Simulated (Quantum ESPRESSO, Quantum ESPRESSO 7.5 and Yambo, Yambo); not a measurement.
## Excitons of GeH (chair-type functionalised monolayer) on ever denser meshes

How far does the k mesh set the exciton binding of GeH (chair-type functionalised monolayer)?

Method: PBE and many-body steps on it, plane waves, in Quantum ESPRESSO 7.5 and Yambo 5.3.0.

### Step 1. The starting structure

The cell holds 4 atoms: 2 Ge and 2 H. Its edges and angles: a = 4.071 Å, b = 4.071 Å, c = 17.000 Å, α = 90.0°, β = 90.0°, γ = 120.0°. Vacuum lies along c.

As a file:

```cif
data_structure
_symmetry_space_group_name_H-M 'P 1'
_symmetry_Int_Tables_number 1
_cell_length_a 4.0709
_cell_length_b 4.0709
_cell_length_c 17.0000
_cell_angle_alpha 90.000
_cell_angle_beta 90.000
_cell_angle_gamma 120.000
_cell_volume 243.98
loop_
_atom_site_label
_atom_site_type_symbol
_atom_site_fract_x
_atom_site_fract_y
_atom_site_fract_z
_atom_site_occupancy
Ge1 Ge 0.33333 0.66667 0.52161 1
Ge2 Ge 0.66667 0.33333 0.47839 1
H3 H 0.33333 0.66667 0.61286 1
H4 H 0.66667 0.33333 0.38714 1
```

The structure was relaxed with PBE. The runs that relaxed it are not among those shown.

### Step 2. Empty states on the mesh, 6×6×1 mesh, 92 bands

This step: Quantum ESPRESSO 7.5; DFT, PBE, plane waves, norm-conserving pseudopotentials.

The sums over transitions need many empty states on a uniform mesh; this step solves for them.

Input file pw.in:

```
&control
  calculation = 'nscf'
  prefix = 'x'
  outdir = 'o'
  pseudo_dir = 'pseudo'
/
&system
  ibrav = 0
  nat = 4
  ntyp = 2
  ecutwfc = 116.0
  nbnd = 92
  force_symmorphic = .true.
/
&electrons
  conv_thr = 1e-9
  electron_maxstep = 80
  diago_full_acc = .true.
  diago_thr_init = 5e-6
/
ATOMIC_SPECIES
  Ge 72.63 Ge.upf
  H 1.008 H.upf
CELL_PARAMETERS angstrom
  4.0708848731 0.0000000002 0.0000000000
  -2.0354424367 3.5254897158 0.0000000000
  0.0000000000 0.0000000000 17.0000000000
ATOMIC_POSITIONS crystal
  Ge 0.3333333333 0.6666666667 0.5216105832
  Ge 0.6666666667 0.3333333333 0.4783894168
  H 0.3333333333 0.6666666667 0.6128565577
  H 0.6666666667 0.3333333333 0.3871434423
K_POINTS automatic
  6 6 1 0 0 0
```

On the command line:

```sh
$ OMP_NUM_THREADS=1 mpirun -n 4 pw.x -nk 4 -in pw.in > pw.out
```

Log:

```text
Program PWSCF v.7.5 starts

     This program is part of the open-source Quantum ESPRESSO suite
     for quantum simulation of materials; please cite
         "P. Giannozzi et al., J. Phys.:Condens. Matter 21 395502 (2009);
         "P. Giannozzi et al., J. Phys.:Condens. Matter 29 465901 (2017);
         "P. Giannozzi et al., J. Chem. Phys. 152 154105 (2020);
     in publications or presentations arising from this work. More details at

     Atomic positions and unit cell read from directory:
     o/x.save/

     Message from routine setup:
[...]
-165.0921-165.0911-112.2402-112.2383-112.2327-112.2306-112.1930-112.1927
[...]
20.2642  20.3884  20.7876  21.0256  21.2860  21.4056  21.4343  21.9127
    22.0525  22.2533  22.3111  22.4107  22.6276  22.6701  23.5140  23.7287
    23.8135  24.2506  24.5446  24.9983

          k = 0.0000-0.5774 0.0000 ( 34740 PWs)   bands (ev):

     [... further k-points ...]

     highest occupied, lowest unoccupied level (ev):    -2.0911   -1.0819

     XML data file, pseudopotentials, collected wavefunctions

=------------------------------------------------------------------------------=
   JOB DONE.
=------------------------------------------------------------------------------=
```

The job ended after 44 s (4 MPI ranks of Arm Neoverse V2, shared host; peak memory 1.6 GiB).

Numbers from this step:

```yaml
gap: 1.009 eV
k_of_the_valence_top: 0, 0, 0
k_of_the_conduction_bottom: 0, 0, 0
least_direct_gap: 1.009 eV
k_points_computed: 7
lowest_point_of_the_top_converged_band_above_the_valence_top: 25.96 eV
```

On this mesh the gap is 1.009 eV.

The density comes from a self-consistent run that is not shown.

### Step 3. Conversion and set-up

This step: Yambo 5.3.0; conversion and set-up on PBE, plane waves, norm-conserving pseudopotentials.

The states are converted to the many-body program's format and the q mesh is built.

On the command line:

```sh
$ (cd o/x.save; p2y > p2y.log; mv SAVE ../..); yambo > setup.log
```

Log:

```text
 Yambo, version 5.3.0

 [02] CORE Variables Setup
 =========================

  [02.01] Unit cells
  ==================

  Cell kind             :  HCP
  Atoms in the cell     :  Ge  H
  number of Ge atoms    :  2
  number of H  atoms    :  2

  List of atomic masses
  Mass of Ge    :  72.63000
  Mass of H     :  1.008000

  List of atomic coordinates    : [cc]
  Ge1       : -0.57362E-09   4.4415       16.757      order 1
  Ge2       :   3.84643   2.22074  15.36842  order 2
  H1       : -0.57362E-09   4.4415       19.688      order 3
[...]
BZ  Q-points                                      :   36

 K/Q-points units:
 rlu = crystal or reduced units; cc = cartesian coordinates; iku = interal k-units

 Q [1]          [rlu]:  0.000000  0.000000  0.000000
 Q [2]          [rlu]:  0.20208E-16  0.16667       0.0000
 Q [3]          [rlu]:  0.40416E-16  0.33333       0.0000
 Q [4]          [rlu]: -0.60624E-16 -0.50000       0.0000
 Q [5]          [rlu]:  0.166667  0.166667  0.000000
 Q [6]          [rlu]:  0.166667  0.333333  0.000000
 Q [7]          [rlu]:  0.333333  0.333333  0.000000

  [03.01] X indexes
  =================

   [03.01.01] Sigma indexes
   ========================

 [06] Game Over & Game summary
```

Hardware: 1 MPI rank.

### Step 4. Screening and self-energy, 6×6×1 mesh, 92 bands, screening to 88.4 eV

Now the one-shot GW correction: screening in the RPA, then the self-energy of the levels asked for.

This step: G0W0 on PBE, plane waves, norm-conserving pseudopotentials.

Input file gw1.in:

```
HF_and_locXC
gw0
dyson
ppa
em1d
rim_cut
rim_w
RandQpts= 3000000
RandGvec= 100 RL
CUTGeo= "slab z"
RandGvecW= 9 RL
EXXRLvcs= 116 Ry
VXCRLvcs= 464 Ry
Chimod= "HARTREE"
% BndsRnXp
 1 | 92 |
%
NGsBlkXp= 6.5 Ry
% LongDrXp
 1 | 1 | 0 |
%
% GbndRnge
 1 | 92 |
%
DysSolver= "n"
ExtendOut
PPAPntXp= 27.21138 eV
% QPkrange
 1 | 1 | 22 | 25 |
%
```

On the command line:

```sh
$ OMP_NUM_THREADS=2 mpirun -n 2 yambo -F gw1.in -J gw1 -C gw1 > gw1.log
```

Log:

```text
 Yambo, version 5.3.0

 [02] CORE Variables Setup
 =========================

  [... cell, symmetries and grids as in the set-up ...]

  [02.05] Energies & Occupations
  ==============================

  [X] === General ===
  [X] Electronic Temperature                        :  0.000000  0.000000 [eV K]
  [X] Bosonic    Temperature                        :  0.000000  0.000000 [eV K]
  [X] Finite Temperature mode                       : no
  [X] El. density                                   :  0.18854E+24 [cm-3]
[...]
Sc bands terminator                              : no
  Sx RL components                                 :   34749

  QP @ state[ 1 ] K range                          :  1  1
  QP @ state[ 1 ] b range                          :  22  25
  GF energies kind                                 : Perdew, Burke & Ernzerhof(X)+Perdew, Burke & Ernzerhof(C)
  GF WF`s kind                                     : Perdew, Burke & Ernzerhof(X)+Perdew, Burke & Ernzerhof(C)
  Xs energies kind                                 : Perdew, Burke & Ernzerhof(X)+Perdew, Burke & Ernzerhof(C)
  Xs WF`s kind                                     : Perdew, Burke & Ernzerhof(X)+Perdew, Burke & Ernzerhof(C)

 [14] Game Over & Game summary
```

Numbers from this step:

| Quantity | Value |
| --- | --- |
| G0W0 gap on the points computed | 2.126 eV |
| starting gap on the mesh | 1.009 eV |
| k of the valence top | 0, 0, 0 |
| k of the conduction bottom | 0, 0, 0 |
| least direct G0W0 gap on the computed points | 2.126 eV |

The gap on the mesh goes from 1.01 eV to 2.13 eV, a correction of +1.12 eV.

The gap opens by 1.117 eV; the next steps shift the empty bands rigidly by 1.117 eV. The exciton steps add spin-orbit coupling, which this shift does not hold.

### Step 5. Empty states on the mesh, 6×6×1 mesh, 104 bands

This step: Quantum ESPRESSO 7.5; DFT, PBE with spin-orbit coupling, plane waves, norm-conserving pseudopotentials.

pw.in, as its differences from that of step 2:

```diff
@@ -11,4 +11,6 @@
   ecutwfc = 116.0
-  nbnd = 92
+  nbnd = 104
   force_symmorphic = .true.
+  noncolin = .true.
+  lspinorb = .true.
 /
```

On the command line:

```sh
$ OMP_NUM_THREADS=1 mpirun -n 4 pw.x -nk 4 -in pw.in > pw.out
```

Log:

```text
[banner, memory and clock lines left out]
Program PWSCF v.7.5 starts

     Atomic positions and unit cell read from directory:
     o/x.save/

     Message from routine setup:
     using ibrav=0 with symmetry is DISCOURAGED, use correct ibrav instead

     G-vector sticks info

     bravais-lattice index     =            0
     lattice parameter (alat)  =       7.6929  a.u.
     unit-cell volume          =    1646.4699 (a.u.)^3
     number of atoms/cell      =            4
     number of atomic types    =            2
     number of electrons       =        46.00
[...]
k =-0.0000 0.3849 0.0000 ( 34745 PWs)   bands (ev):

  -165.0330-165.0330-165.0321-165.0321-115.0677-115.0677-115.0647-115.0647
  -110.8074-110.8074-110.8020-110.8020-110.7769-110.7769-110.7749-110.7749
[...]
11.7009  11.7009  12.0105  12.0105  12.1659  12.1659  12.4943  12.4943
    12.7566  12.7566  13.0934  13.0934  13.2491  13.2491  13.6216  13.6217

          k = 0.0000-0.5774 0.0000 ( 34740 PWs)   bands (ev):

     [... further k-points ...]

     highest occupied, lowest unoccupied level (ev):    -1.9962   -1.0787

     XML data file, pseudopotentials, collected wavefunctions
```

It took 1.7 min on 4 MPI ranks; peak memory 3.1 GiB.

Numbers from this step:

```yaml
gap: 0.9175 eV
k_of_the_valence_top: 0, 0, 0
k_of_the_conduction_bottom: 0, 0, 0
least_direct_gap: 0.9175 eV
k_points_computed: 7
lowest_point_of_the_top_converged_band_above_the_valence_top: 15.09 eV
```

On this mesh the gap is 0.918 eV.

The density comes from a self-consistent run that is not shown, made with spin-orbit coupling and fully relativistic files.

### Step 6. Conversion and set-up

This step: Yambo 5.3.0; conversion and set-up on PBE with spin-orbit coupling, plane waves, norm-conserving pseudopotentials.

On the command line:

```sh
$ (cd o/x.save; p2y > p2y.log; mv SAVE ../..); yambo > setup.log
```

Log:

```text
 Yambo, version 5.3.0

 [02] CORE Variables Setup
 =========================

  [02.01] Unit cells
  ==================

  Cell kind             :  HCP
  Atoms in the cell     :  Ge  H
  number of Ge atoms    :  2
  number of H  atoms    :  2

  List of atomic masses
  Mass of Ge    :  72.63000
  Mass of H     :  1.008000

  List of atomic coordinates    : [cc]
  Ge1       : -0.57362E-09   4.4415       16.757      order 1
  Ge2       :   3.84643   2.22074  15.36842  order 2
  H1       : -0.57362E-09   4.4415       19.688      order 3
[...]
BZ  Q-points                                      :   36

 K/Q-points units:
 rlu = crystal or reduced units; cc = cartesian coordinates; iku = interal k-units

 Q [1]          [rlu]:  0.000000  0.000000  0.000000
 Q [2]          [rlu]:  0.20208E-16  0.16667       0.0000
 Q [3]          [rlu]:  0.40416E-16  0.33333       0.0000
 Q [4]          [rlu]: -0.60624E-16 -0.50000       0.0000
 Q [5]          [rlu]:  0.166667  0.166667  0.000000
 Q [6]          [rlu]:  0.166667  0.333333  0.000000
 Q [7]          [rlu]:  0.333333  0.333333  0.000000

  [03.01] X indexes
  =================

   [03.01.01] Sigma indexes
   ========================

 [06] Game Over & Game summary
```

(Continued in part 2 of 4.)

[Paths, hosts, dates, memory and timing lines, banners, echoed tables and standing remarks are left out of the program output.]

[Logs are printed without paths, hosts, clocks, repeated set-up lines and the standing remarks that a program may print on its own settings, such as how far it seeks lower states.]

[Runs of the session that timed out or met a known fault of the program may be left out.]

[Hosts, paths, dates, database ids (printed as entryN), source tags and the programs' standing remarks are cut or masked in the printed files.]
